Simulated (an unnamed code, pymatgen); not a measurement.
# Cu2BiPb2, a series: the Pb site 2 moved along a free direction

Space group I4/mmm (no. 139), a = 3.3931 Å, c = 19.9596 Å.

```
site  atom    x  y       z
  2a    Bi    0  0       0
  4e    Pb    0  0  0.3668
  4d    Cu  1/2  0     1/4
```

The structure is made up (other elements in a known structure type) and was relaxed with DFT (PBEsol) in that symmetry; it need not be stable.

Simulated with pymatgen: kinematic powder X-ray diffraction, neutral independent atoms without anomalous dispersion, Lorentz-polarisation factor of an unpolarised beam without monochromator; no thermal factor.

Radiation: Cu Kα (mean) X-rays, λ = 1.54184 Å; lines of intensity 0.1 or more. Sites are counted in the order of the table. The series: the Pb site 2 moved along a free direction, symmetry kept. The site goes to (0.0000, 0.0000, 0.3662); (0.0000, 0.0000, 0.3645) at the smallest and largest shift.

Line positions don't change along the series; relative intensities do.

| 2θ (°) | hkl | shift (Å) = 0 | 0.0117 | 0.0468 |
| --- | --- | --- | --- | --- |
| 8.86 | 002 | 0.6 | 0.4 | <0.1 |
| 17.77 | 004 | 0.8 | 0.7 | 0.6 |
| 26.65 | 101 | 2.0 | 2.0 | 1.7 |
| 26.80 | 006 | 4.0 | 4.3 | 5.3 |
| 29.55 | 103 | 100.0 | 100.0 | 100.0 |
| 34.70 | 105 | 39.2 | 37.6 | 33.0 |
| 36.00 | 008 | 27.1 | 26.4 | 24.5 |
| 37.48 | 110 | 21.4 | 21.2 | 20.6 |
| 38.59 | 112 | 15.8 | 15.4 | 14.1 |
| 41.36 | 107 | 4.0 | 4.1 | 4.5 |
| 41.77 | 114 | 15.2 | 15.0 | 14.2 |
| 45.44 | 0 0 10 | 0.5 | 0.6 | 0.9 |
| 46.68 | 116 | 22.1 | 22.7 | 24.5 |
| 49.07 | 109 | 0.5 | 0.7 | 1.4 |
| 52.95 | 118 | 14.3 | 13.9 | 12.5 |
| 54.05 | 200 | 18.7 | 18.5 | 18.0 |
| 57.37 | 204 | 0.2 | 0.2 | 0.2 |
| 57.61 | 1 0 11 | 20.3 | 20.3 | 20.2 |
| 60.32 | 1 1 10 | 0.9 | 0.7 | 0.3 |
| 61.26 | 211 | 0.4 | 0.4 | 0.3 |
| 61.34 | 206 | 1.9 | 2.0 | 2.5 |
| 62.81 | 213 | 24.8 | 24.8 | 24.8 |
| 65.47 | 0 0 14 | 1.2 | 1.2 | 1.5 |
| 65.85 | 215 | 12.8 | 12.3 | 10.8 |
| 66.67 | 208 | 18.2 | 17.7 | 16.4 |
| 66.89 | 1 0 13 | 2.3 | 2.0 | 1.1 |
| 68.66 | 1 1 12 | 2.1 | 1.9 | 1.4 |

Among lines that reach an intensity of 2 and stay in both lists, at shift (Å) = 0.0468 006 rises most in proportion (4.0 to 5.3) and 1 0 13 falls most (2.3 to 1.1). Each list is scaled to its own strongest line, so a change of that line moves all others; ratios of lines are what counts.

Q: Read shift (Å) from I(006) = 4.64, I(1 0 13) = 1.64.

The ratio I(006)/I(1 0 13) runs 1.708 at 0, 2.183 at 0.0117, 4.926 at 0.0468. The sample's 2.829 interpolates to 0.023 on a logarithmic scale of the ratio; the value used was 0.0234.

Wall times in the study that this comes from, which may hold more runs than are used here (Cu2BiPb2), all on 4 threads of Intel Xeon Platinum 8259CL at 2.50GHz (Skylake/Cascade Lake), shared host:

| program | run | level | atoms | k-mesh | cutoff | runs | wall time |
| --- | --- | --- | --- | --- | --- | --- | --- |
| pymatgen | X-ray powder pattern | – | – | – | – | 4 | 2.5 to 3.2 s each |
| unnamed code | cell relaxation | PBEsol, spin-polarised | 5 | 8×8×8 | 420 eV | 1 | 8.3 min |

[Logs are printed without paths, hosts, clocks, repeated set-up lines and the standing remarks that a program may print on its own settings, such as how far it seeks lower states.]

[A formula made up here can match a known compound.]
